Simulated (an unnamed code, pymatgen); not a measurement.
## Diffraction from ZnFe₂As₂ with strain component zz

```cif
data_sample
_cell_length_a 5.60680
_cell_length_b 5.60814
_cell_length_c 9.19031
_cell_angle_alpha 90.0000
_cell_angle_beta 90.0000
_cell_angle_gamma 90.0000
_space_group_name_H-M_alt 'Fmmm'
_space_group_IT_number 69
loop_
_space_group_symop_operation_xyz
  'x,y,z'
  '-x,-y,-z'
  '-x,-y,z'
  'x,y,-z'
  'x,-y,-z'
  '-x,y,z'
  '-x,y,-z'
  'x,-y,z'
  'x+1/2,y,z+1/2'
  '-x+1/2,-y,-z+1/2'
  '-x+1/2,-y,z+1/2'
  'x+1/2,y,-z+1/2'
  'x+1/2,-y,-z+1/2'
  '-x+1/2,y,z+1/2'
  '-x+1/2,y,-z+1/2'
  'x+1/2,-y,z+1/2'
  'x+1/2,y+1/2,z'
  '-x+1/2,-y+1/2,-z'
  '-x+1/2,-y+1/2,z'
  'x+1/2,y+1/2,-z'
  'x+1/2,-y+1/2,-z'
  '-x+1/2,y+1/2,z'
  '-x+1/2,y+1/2,-z'
  'x+1/2,-y+1/2,z'
  'x,y+1/2,z+1/2'
  '-x,-y+1/2,-z+1/2'
  '-x,-y+1/2,z+1/2'
  'x,y+1/2,-z+1/2'
  'x,-y+1/2,-z+1/2'
  '-x,y+1/2,z+1/2'
  '-x,y+1/2,-z+1/2'
  'x,-y+1/2,z+1/2'
loop_
_atom_site_label
_atom_site_type_symbol
_atom_site_fract_x
_atom_site_fract_y
_atom_site_fract_z
_atom_site_occupancy
  As1 As 0.500000 0.000000 0.13027 1
  Zn1 Zn 0.000000 0.000000 0.000000 1
  Fe1 Fe 0.750000 0.750000 0.250000 1
```

A made-up structure: cell and coordinates come from a PBEsol relaxation of a made-up starting structure.

Calculated pattern (pymatgen): kinematic powder X-ray diffraction, neutral independent atoms without anomalous dispersion, Lorentz-polarisation factor of an unpolarised beam without monochromator, isotropic B of 1.45 Å² (As), 1.27 Å² (Zn) and 1.25 Å² (Fe).

Radiation: Cu Kα (mean) X-rays, λ = 1.54184 Å; lines of intensity 0.5 or more. The frame has x along a, y in the ab plane and z along c*. The series: strain component zz, fractional coordinates held.

Lines within 0.002° are merged and each list is scaled to its strongest, cut at its first lines and, in the strained lists, at 1. Unstrained pattern:

| 2θ (°) | d (Å) | I | hkl |
| --- | --- | --- | --- |
| 19.316 | 4.5952 | 14.0 | 002 |
| 24.450 | 3.6407 | 10.2 | 111 |
| 31.916 | 2.8041 | 12.1 | 020 |
| 31.923 | 2.8034 | 12.1 | 200 |
| 37.085 | 2.4242 | 100.0 | 113 |
| 37.577 | 2.3936 | 42.7 | 022 |
| 37.584 | 2.3932 | 42.7 | 202 |
| 39.210 | 2.2976 | 0.8 | 004 |
| 45.767 | 1.9825 | 82.8 | 220 |
| 50.112 | 1.8203 | 3.1 | 222 |
| 51.416 | 1.7772 | 18.5 | 024 |
| 51.421 | 1.7770 | 18.5 | 204 |
| 52.556 | 1.7413 | 1.0 | 131 |
| 52.567 | 1.7410 | 1.0 | 311 |
| 55.070 | 1.6676 | 19.3 | 115 |
| 60.304 | 1.5348 | 19.5 | 133 |
| 60.314 | 1.5346 | 19.5 | 313 |
| 61.809 | 1.5010 | 0.5 | 224 |
| 66.715 | 1.4020 | 10.7 | 040 |
| 66.733 | 1.4017 | 10.7 | 400 |
| 69.989 | 1.3442 | 7.2 | 026 |
| 69.994 | 1.3442 | 7.2 | 206 |

Strain -0.01: cell a = 5.6068 Å, b = 5.6081 Å, c = 9.0984 Å, α = 90.00°, β = 90.00°, γ = 90.00°; space group Fmmm.

```tsv
2θ (°)	I	hkl
19.513	13.9	002
24.490	10.4	111
31.916	12.4	020
31.923	12.4	200
37.329	100.0	113
37.684	43.2	022
37.691	43.2	202
45.767	84.5	220
50.197	3.2	222
51.750	18.4	024
51.756	18.4	204
52.577	1.0	131
52.588	1.0	311
55.568	19.1	115
60.474	19.7	133
60.483	19.7	313
66.715	10.9	040
66.733	10.9	400
70.615	7.1	026
70.620	7.1	206
74.747	6.4	135
74.756	6.4	315
```

Strain -0.03: cell a = 5.6068 Å, b = 5.6081 Å, c = 8.9146 Å, α = 90.00°, β = 90.00°, γ = 90.00°; space group Fmmm.

```
2θ (°)      I  hkl
19.920   13.8  002
24.572   10.7  111
31.916   12.9  020
31.923   12.9  200
37.835  100.0  113
37.908   44.2  022
37.915   44.1  202
45.767   88.0  220
50.375    3.3  222
52.445   18.3  024
52.451   18.3  204
52.620    1.1  131
52.631    1.1  311
56.601   18.6  115
60.828   20.1  133
60.837   20.1  313
66.715   11.3  040
66.733   11.3  400
71.918    6.9  026
71.922    6.9  206
```

At strain -0.03, 113 at 37.085° moves to 37.835°; 220 at 45.767° hardly moves; 022 at 37.577° moves to 37.908°; 202 at 37.584° moves to 37.915°. The space group is kept, so lines move without splitting. A line shifts by Δ(2θ) = −2 tan θ Δd/d, more at high angle for equal Δd/d.

Wall times in the study that this comes from, which may hold more runs than are used here (ZnFe2As2), all on 4 threads of Arm Neoverse V2, shared host:

| program | run | level | atoms | k-mesh | cutoff | runs | wall time |
| --- | --- | --- | --- | --- | --- | --- | --- |
| pymatgen | X-ray powder pattern | – | – | – | – | 3 | 1.2 s each |
| unnamed code | cell relaxation | PBEsol, spin-polarised | 5 | 8×8×8 | 420 eV | 1 | 2.7 min |

[Logs are printed without paths, hosts, clocks, repeated set-up lines and the standing remarks that a program may print on its own settings, such as how far it seeks lower states.]

[A formula made up here can match a known compound.]
